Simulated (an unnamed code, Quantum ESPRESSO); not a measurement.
# Evanescent states of CsCaF3, cubic perovskite type, lattice constant set to 4.511 Å, part 2 of 3

Wanted: the complex band structure of CsCaF3, cubic perovskite type, lattice constant set to 4.511 Å, as for a tunnel barrier.

Quantum ESPRESSO 7.5; plane-wave DFT, LDA, GBRV ultrasoft pseudopotentials; cross-check by the unnamed code with PAW datasets.

So far. Step 2 (Ground state): The run needed 9 iterations to bring the estimated error under 1e-09 Ry.

The structure was built from a prototype and need not be the compound's stable phase.

### Step 3. Complex bands with pwcond.x

Level of this step: complex band structure by pwcond; plane-wave DFT, LDA, GBRV ultrasoft pseudopotentials (Quantum ESPRESSO).

ikind = 0 solves one period of the crystal for all kz, real and complex, at each energy and k across. ewind and epsproj trim the two-dimensional plane-wave basis; nz1 sets the subslabs.

File cbs.in:

```
&inputcond
  outdir = './out'
  prefixl = 'scf'
  band_file = 'cbs'
  ikind = 0
  ewind = 4.0
  epsproj = 1e-05
  nz1 = 7
  energy0 = 7.44
  denergy = -0.24
/
4
  0.00000000 0.00000000 1.00000000
  0.50000000 0.00000000 1.00000000
  0.50000000 0.50000000 1.00000000
  0.25000000 0.00000000 1.00000000
40
```

On the command line:

```
$ OMP_NUM_THREADS=1 mpirun -n 2 pwcond.x -in cbs.in > cbs.out
```

Output:

```text
[banner, memory and clock lines left out]
Program PWCOND v.7.5 starts

          URL

     ./out/scf.save/

     IMPORTANT: XC functional enforced from input :
     Exchange-correlation= PZ
                           (   1   1   0   0   0   0   0)
     Any further DFT definition will be discarded
     Please, verify this is what you really want

     Check: negative core charge=   -0.000001
     Reading collected, re-writing distributed wavefunctions

===== INPUT FILE containing the left lead =====

     GEOMETRY:

     lattice parameter (alat)  =       8.5246  a.u.
     the volume                =     619.4626 (a.u.)^3
     the cross section         =      72.6680 (a.u.)^2
     l of the unit cell        =       1.0000 (alat)
     number of atoms/cell      =            5
     number of atomic types    =            3

     crystal axes: (cart. coord. in units of alat)
               a(1) = (  1.0000  0.0000  0.0000 )
               a(2) = (  0.0000  1.0000  0.0000 )
               a(3) = (  0.0000  0.0000  1.0000 )

   Cartesian axes

     site n.     atom                  positions (alat units)
          1        Cs     tau(  1)=(  0.0000  0.0000  1.0000  )
          2        F      tau(  2)=(  0.5000  0.5000  1.0000  )
          3        Ca     tau(  3)=(  0.5000  0.5000  0.5000  )
          4        F      tau(  4)=(  0.5000  0.0000  0.5000  )
          5        F      tau(  5)=(  0.0000  0.5000  0.5000  )

     nr1s                      =           36
     nr2s                      =           36
     nr3s                      =           36
     nr1sx                     =           36
     nr2sx                     =           36
     nr3sx                     =           36
     nr1                       =           40
     nr2                       =           40
     nr3                       =           40
     nr1x                      =           40
     nr2x                      =           40
     nr3x                      =           40

 _______________________________
  Radii of nonlocal spheres:

     type       ibeta     ang. mom.          radius (alat units)
       Cs         1         0                    0.2718
       Cs         2         0                    0.2718
       Cs         3         1                    0.2718
       Cs         4         1                    0.2718
       Cs         5         2                    0.2718
       Cs         6         2                    0.2718
       F          1         0                    0.1656
       F          2         0                    0.1656
       F          3         1                    0.1656
       F          4         1                    0.1656
       Ca         1         0                    0.2360
       Ca         2         0                    0.2360
       Ca         3         1                    0.2360
       Ca         4         1                    0.2360
       Ca         5         2                    0.2360
       Ca         6         2                    0.2360
----- General information -----

----- Complex band structure calculation -----

     nrx                       =           36
     nry                       =           36
     nz1                       =            7

     energy0               =         7.4E+00
     denergy               =        -2.4E-01
     nenergy               =         40
     ecut2d                =         4.0E+01
     ewind                 =         4.0E+00
     epsproj               =         1.0E-05

     number of k_|| points=    4
                       cryst. coord.
        k(    1) = (   0.0000000   0.0000000), wk =   0.2500000
        k(    2) = (   0.5000000   0.0000000), wk =   0.2500000
        k(    3) = (   0.5000000   0.5000000), wk =   0.2500000
        k(    4) = (   0.2500000   0.0000000), wk =   0.2500000
----- Information about left lead -----

     nocros                   =           26
     noins                    =           34
     norb                     =           86
     norbf                    =           86
     nrz                      =           36

      iorb      type   ibeta   ang. mom.   m       position (alat)
        1        1       1        0        1   taunew(   1)=(  0.0000  0.0000  0.0000)
        2        1       2        0        1   taunew(   2)=(  0.0000  0.0000  0.0000)
        3        1       3        1        1   taunew(   3)=(  0.0000  0.0000  0.0000)
        4        1       3        1        2   taunew(   4)=(  0.0000  0.0000  0.0000)
        5        1       3        1        3   taunew(   5)=(  0.0000  0.0000  0.0000)
        6        1       4        1        1   taunew(   6)=(  0.0000  0.0000  0.0000)
        7        1       4        1        2   taunew(   7)=(  0.0000  0.0000  0.0000)
        8        1       4        1        3   taunew(   8)=(  0.0000  0.0000  0.0000)
        9        1       5        2        1   taunew(   9)=(  0.0000  0.0000  0.0000)
       10        1       5        2        2   taunew(  10)=(  0.0000  0.0000  0.0000)
       11        1       5        2        3   taunew(  11)=(  0.0000  0.0000  0.0000)
       12        1       5        2        4   taunew(  12)=(  0.0000  0.0000  0.0000)
       13        1       5        2        5   taunew(  13)=(  0.0000  0.0000  0.0000)
       14        1       6        2        1   taunew(  14)=(  0.0000  0.0000  0.0000)
       15        1       6        2        2   taunew(  15)=(  0.0000  0.0000  0.0000)
       16        1       6        2        3   taunew(  16)=(  0.0000  0.0000  0.0000)
       17        1       6        2        4   taunew(  17)=(  0.0000  0.0000  0.0000)
       18        1       6        2        5   taunew(  18)=(  0.0000  0.0000  0.0000)
       19        2       1        0        1   taunew(  19)=(  0.5000  0.5000  0.0000)
       20        2       2        0        1   taunew(  20)=(  0.5000  0.5000  0.0000)
       21        2       3        1        1   taunew(  21)=(  0.5000  0.5000  0.0000)
       22        2       3        1        2   taunew(  22)=(  0.5000  0.5000  0.0000)
       23        2       3        1        3   taunew(  23)=(  0.5000  0.5000  0.0000)
       24        2       4        1        1   taunew(  24)=(  0.5000  0.5000  0.0000)
       25        2       4        1        2   taunew(  25)=(  0.5000  0.5000  0.0000)
       26        2       4        1        3   taunew(  26)=(  0.5000  0.5000  0.0000)
       27        3       1        0        1   taunew(  27)=(  0.5000  0.5000  0.5000)
       28        3       2        0        1   taunew(  28)=(  0.5000  0.5000  0.5000)
       29        3       3        1        1   taunew(  29)=(  0.5000  0.5000  0.5000)
       30        3       3        1        2   taunew(  30)=(  0.5000  0.5000  0.5000)
       31        3       3        1        3   taunew(  31)=(  0.5000  0.5000  0.5000)
       32        3       4        1        1   taunew(  32)=(  0.5000  0.5000  0.5000)
       33        3       4        1        2   taunew(  33)=(  0.5000  0.5000  0.5000)
       34        3       4        1        3   taunew(  34)=(  0.5000  0.5000  0.5000)
       35        3       5        2        1   taunew(  35)=(  0.5000  0.5000  0.5000)
       36        3       5        2        2   taunew(  36)=(  0.5000  0.5000  0.5000)
       37        3       5        2        3   taunew(  37)=(  0.5000  0.5000  0.5000)
       38        3       5        2        4   taunew(  38)=(  0.5000  0.5000  0.5000)
       39        3       5        2        5   taunew(  39)=(  0.5000  0.5000  0.5000)
       40        3       6        2        1   taunew(  40)=(  0.5000  0.5000  0.5000)
       41        3       6        2        2   taunew(  41)=(  0.5000  0.5000  0.5000)
       42        3       6        2        3   taunew(  42)=(  0.5000  0.5000  0.5000)
       43        3       6        2        4   taunew(  43)=(  0.5000  0.5000  0.5000)
       44        3       6        2        5   taunew(  44)=(  0.5000  0.5000  0.5000)
       45        2       1        0        1   taunew(  45)=(  0.5000  0.0000  0.5000)
       46        2       2        0        1   taunew(  46)=(  0.5000  0.0000  0.5000)
       47        2       3        1        1   taunew(  47)=(  0.5000  0.0000  0.5000)
       48        2       3        1        2   taunew(  48)=(  0.5000  0.0000  0.5000)
       49        2       3        1        3   taunew(  49)=(  0.5000  0.0000  0.5000)
       50        2       4        1        1   taunew(  50)=(  0.5000  0.0000  0.5000)
       51        2       4        1        2   taunew(  51)=(  0.5000  0.0000  0.5000)
       52        2       4        1        3   taunew(  52)=(  0.5000  0.0000  0.5000)
       53        2       1        0        1   taunew(  53)=(  0.0000  0.5000  0.5000)
       54        2       2        0        1   taunew(  54)=(  0.0000  0.5000  0.5000)
       55        2       3        1        1   taunew(  55)=(  0.0000  0.5000  0.5000)
       56        2       3        1        2   taunew(  56)=(  0.0000  0.5000  0.5000)
       57        2       3        1        3   taunew(  57)=(  0.0000  0.5000  0.5000)
       58        2       4        1        1   taunew(  58)=(  0.0000  0.5000  0.5000)
       59        2       4        1        2   taunew(  59)=(  0.0000  0.5000  0.5000)
       60        2       4        1        3   taunew(  60)=(  0.0000  0.5000  0.5000)
       61        1       1        0        1   taunew(  61)=(  0.0000  0.0000  1.0000)
       62        1       2        0        1   taunew(  62)=(  0.0000  0.0000  1.0000)
       63        1       3        1        1   taunew(  63)=(  0.0000  0.0000  1.0000)
       64        1       3        1        2   taunew(  64)=(  0.0000  0.0000  1.0000)
       65        1       3        1        3   taunew(  65)=(  0.0000  0.0000  1.0000)
       66        1       4        1        1   taunew(  66)=(  0.0000  0.0000  1.0000)
       67        1       4        1        2   taunew(  67)=(  0.0000  0.0000  1.0000)
       68        1       4        1        3   taunew(  68)=(  0.0000  0.0000  1.0000)
       69        1       5        2        1   taunew(  69)=(  0.0000  0.0000  1.0000)
       70        1       5        2        2   taunew(  70)=(  0.0000  0.0000  1.0000)
       71        1       5        2        3   taunew(  71)=(  0.0000  0.0000  1.0000)
       72        1       5        2        4   taunew(  72)=(  0.0000  0.0000  1.0000)
       73        1       5        2        5   taunew(  73)=(  0.0000  0.0000  1.0000)
       74        1       6        2        1   taunew(  74)=(  0.0000  0.0000  1.0000)
       75        1       6        2        2   taunew(  75)=(  0.0000  0.0000  1.0000)
       76        1       6        2        3   taunew(  76)=(  0.0000  0.0000  1.0000)
       77        1       6        2        4   taunew(  77)=(  0.0000  0.0000  1.0000)
       78        1       6        2        5   taunew(  78)=(  0.0000  0.0000  1.0000)
       79        2       1        0        1   taunew(  79)=(  0.5000  0.5000  1.0000)
       80        2       2        0        1   taunew(  80)=(  0.5000  0.5000  1.0000)
       81        2       3        1        1   taunew(  81)=(  0.5000  0.5000  1.0000)
       82        2       3        1        2   taunew(  82)=(  0.5000  0.5000  1.0000)
       83        2       3        1        3   taunew(  83)=(  0.5000  0.5000  1.0000)
       84        2       4        1        1   taunew(  84)=(  0.5000  0.5000  1.0000)
       85        2       4        1        2   taunew(  85)=(  0.5000  0.5000  1.0000)
       86        2       4        1        3   taunew(  86)=(  0.5000  0.5000  1.0000)
 ngper, shell number =          233          34
 ngper, n2d =          233         147
---  E-Ef =    7.4400000  k =    0.0000000   0.0000000
---  ie =          1  ik =          1
 Nchannels of the left tip =            1
 Right moving states:
   k1(2pi/a)   k2(2pi/a)   E-Ef (eV)
   0.2019449   0.0000000   7.4400000
 Left moving states:
   k1(2pi/a)   k2(2pi/a)   E-Ef (eV)
  -0.2019449   0.0000000   7.4400000

---  E-Ef =    7.2000000  k =    0.0000000   0.0000000
---  ie =          2  ik =          1
 Nchannels of the left tip =            1
 Right moving states:
   k1(2pi/a)   k2(2pi/a)   E-Ef (eV)
   0.1500190   0.0000000   7.2000000
 Left moving states:
   k1(2pi/a)   k2(2pi/a)   E-Ef (eV)
  -0.1500190   0.0000000   7.2000000
[... further energies and points left out ...]
---  E-Ef =   -1.6800000  k =    0.2500000   0.0000000
---  ie =         39  ik =          4
 Nchannels of the left tip =            0
 Right moving states:
   k1(2pi/a)   k2(2pi/a)   E-Ef (eV)
 Left moving states:
   k1(2pi/a)   k2(2pi/a)   E-Ef (eV)

---  E-Ef =   -1.9200000  k =    0.2500000   0.0000000
---  ie =         40  ik =          4
 Nchannels of the left tip =            0
 Right moving states:
   k1(2pi/a)   k2(2pi/a)   E-Ef (eV)
 Left moving states:
   k1(2pi/a)   k2(2pi/a)   E-Ef (eV)

Note: The following floating-point exceptions are signalling: IEEE_UNDERFLOW_FLAG IEEE_DENORMAL
Note: The following floating-point exceptions are signalling: IEEE_UNDERFLOW_FLAG IEEE_DENORMAL
```

Read from the output:

```
peak of the smallest κ at the zone centre : 0.457 Å⁻¹
energy of the peak at the zone centre     : 2.88 eV
```

K across = (0, 0) in the cell's reciprocal vectors; values within 0.0025 1/Å of each other count once, columns are sorted by size at each energy, a dash where no further value was kept. Table of Im kz of the slowest decaying states by energy, zero at the highest filled level of the SCF mesh:

```tsv
energy (eV)	decay 1 (Å⁻¹)	decay 2 (Å⁻¹)	decay 3 (Å⁻¹)
-1.92	0.315	0.583	0.596
-1.44	0.069	0.482	0.494
-0.96	0.276	0.294	0.578
-0.48	0.183	0.201	0.958
-0.24	0.027	0.296	0.321
0.00	0.058	0.107	0.365
0.24	0.216	0.414	0.449
0.72	0.328	0.477	0.594
1.20	0.386	0.515	0.651
1.68	0.421	0.538	0.686
2.16	0.443	0.552	0.707
2.64	0.454	0.559	0.718
2.88	0.457	0.56	0.721
3.36	0.455	0.561	0.721
3.84	0.445	0.558	0.714
4.32	0.427	0.55	0.702
4.80	0.401	0.539	0.684
5.28	0.365	0.521	0.654
5.76	0.317	0.495	0.612
6.00	0.286	0.478	0.588
6.48	0.198	0.434	0.53
6.96	0.37	0.455	0.507
7.44	0.278	0.35	0.431
```

K across = (0, 0) in the cell's reciprocal vectors. Re kz of states that move upwards against energy, zero at the highest filled level of the SCF mesh:

```tsv
energy (eV)	channel 1 (Å⁻¹)	channel 2 (Å⁻¹)	channel 3 (Å⁻¹)
-1.92	-	-	-
-1.68	-	-	-
-1.44	-	-	-
-1.20	-0.459	-	-
-0.96	-0.325	-	-
-0.72	-0.407	-0.407	-0.171
-0.48	-0.393	-0.347	-
-0.24	-0.239	-	-
0.00	-	-	-
0.24	-	-	-
0.72	-	-	-
0.96	-	-	-
1.20	-	-	-
1.44	-	-	-
1.68	-	-	-
1.92	-	-	-
2.16	-	-	-
2.40	-	-	-
2.64	-	-	-
2.88	-	-	-
3.12	-	-	-
3.36	-	-	-
3.60	-	-	-
3.84	-	-	-
4.08	-	-	-
4.32	-	-	-
4.56	-	-	-
4.80	-	-	-
5.28	-	-	-
5.52	-	-	-
5.76	-	-	-
6.00	-	-	-
6.24	-	-	-
6.48	-	-	-
6.72	-	-	-
6.96	0.113	-	-
7.20	0.209	-	-
7.44	0.281	-	-
```

K across = (1/2, 0) in the cell's reciprocal vectors; values within 0.0025 1/Å of each other count once, columns are sorted by size at each energy, a dash where no further value was kept. Table of Im kz of the slowest decaying states by energy, zero at the highest filled level of the SCF mesh:

```tsv
energy (eV)	decay 1 (Å⁻¹)	decay 2 (Å⁻¹)	decay 3 (Å⁻¹)
-1.92	0.277	0.46	0.491
-1.44	0.163	0.452	0.489
-0.96	0.273	0.327	0.354
-0.48	0.08	0.172	1.10
-0.24	0.05	0.279	1.05
0.00	0.149	0.241	0.291
0.24	0.309	0.415	0.451
0.72	0.389	0.545	0.616
1.20	0.439	0.619	0.688
1.68	0.475	0.666	0.74
2.16	0.5	0.697	0.781
2.64	0.519	0.715	0.756
2.88	0.527	0.72	0.734
3.36	0.538	0.699	0.724
3.84	0.545	0.667	0.721
4.32	0.548	0.637	0.71
4.80	0.548	0.604	0.693
5.28	0.544	0.57	0.669
5.76	0.532	0.537	0.637
6.00	0.512	0.533	0.619
6.48	0.468	0.521	0.576
6.96	0.417	0.504	0.522
7.44	0.356	0.454	0.484
```

K across = (1/2, 1/2) in the cell's reciprocal vectors; values within 0.0025 1/Å of each other count once, columns are sorted by size at each energy, a dash where no further value was kept. Im kz of the slowest decaying states against energy, zero at the highest filled level of the SCF mesh:

```tsv
energy (eV)	decay 1 (Å⁻¹)	decay 2 (Å⁻¹)	decay 3 (Å⁻¹)
-1.92	0.238	0.246	0.51
-1.44	0.098	0.342	0.442
-0.96	0.294	0.89	0.975
-0.48	0.058	0.55	1.08
-0.24	0.217	0.237	0.347
0.00	0.276	0.289	0.338
0.24	0.318	0.338	0.412
0.72	0.406	0.471	0.523
1.20	0.452	0.55	0.611
1.68	0.485	0.601	0.689
2.16	0.509	0.634	0.763
2.64	0.526	0.655	0.837
2.88	0.533	0.663	0.875
3.36	0.543	0.671	0.954
3.84	0.549	0.672	1.01
4.32	0.551	0.666	0.966
4.80	0.55	0.655	0.884
5.28	0.545	0.637	0.812
5.76	0.536	0.614	0.747
6.00	0.53	0.599	0.716
6.48	0.513	0.566	0.655
6.96	0.491	0.525	0.593
7.44	0.459	0.473	0.527
```

K across = (1/4, 0) in the cell's reciprocal vectors; values within 0.0025 1/Å of each other count once, columns are sorted by size at each energy, a dash where no further value was kept. Im kz of the slowest decaying states against energy, zero at the highest filled level of the SCF mesh:

```tsv
energy (eV)	decay 1 (Å⁻¹)	decay 2 (Å⁻¹)	decay 3 (Å⁻¹)
-1.92	0.301	0.567	0.572
-1.68	0.211	0.483	0.54
-1.44	0.372	0.492	0.59
-1.20	0.183	0.422	0.515
-0.96	0.166	0.3	0.445
-0.72	0.274	0.336	0.684
-0.48	0.118	0.191	0.66
-0.24	0.153	0.23	0.323
0.00	0.215	0.22	0.304
0.24	0.295	0.411	0.483
0.72	0.377	0.574	0.604
0.96	0.405	0.624	0.638
1.20	0.428	0.662	0.665
1.44	0.447	0.686	0.693
1.68	0.463	0.703	0.718
1.92	0.476	0.712	0.717
2.16	0.488	0.691	0.728
2.40	0.497	0.676	0.737
2.64	0.505	0.664	0.743
2.88	0.511	0.652	0.747
3.12	0.515	0.641	0.749
3.36	0.518	0.63	0.75
3.60	0.52	0.619	0.749
3.84	0.52	0.608	0.747
4.08	0.518	0.598	0.743
4.32	0.514	0.587	0.738
4.56	0.508	0.577	0.731
4.80	0.5	0.567	0.723
5.28	0.475	0.549	0.703
5.52	0.458	0.539	0.692
5.76	0.439	0.529	0.678
6.00	0.418	0.518	0.663
6.24	0.394	0.506	0.647
6.48	0.366	0.491	0.628
6.72	0.334	0.473	0.608
6.96	0.296	0.452	0.585
7.20	0.248	0.425	0.56
7.44	0.181	0.392	0.531
```

[end of part 2 of 3]

[Logs are printed without paths, hosts, clocks, repeated set-up lines and the standing remarks that a program may print on its own settings, such as how far it seeks lower states.]

[Hosts, paths, dates, database ids (printed as entryN), source tags and the programs' standing remarks are cut or masked in the printed files.]

[Maps of the electrostatic potential energy from the unnamed code leave out the sawtooth potential of an applied field or a dipole correction, so their vacuum need not be flat; planar profiles and work functions include it.]
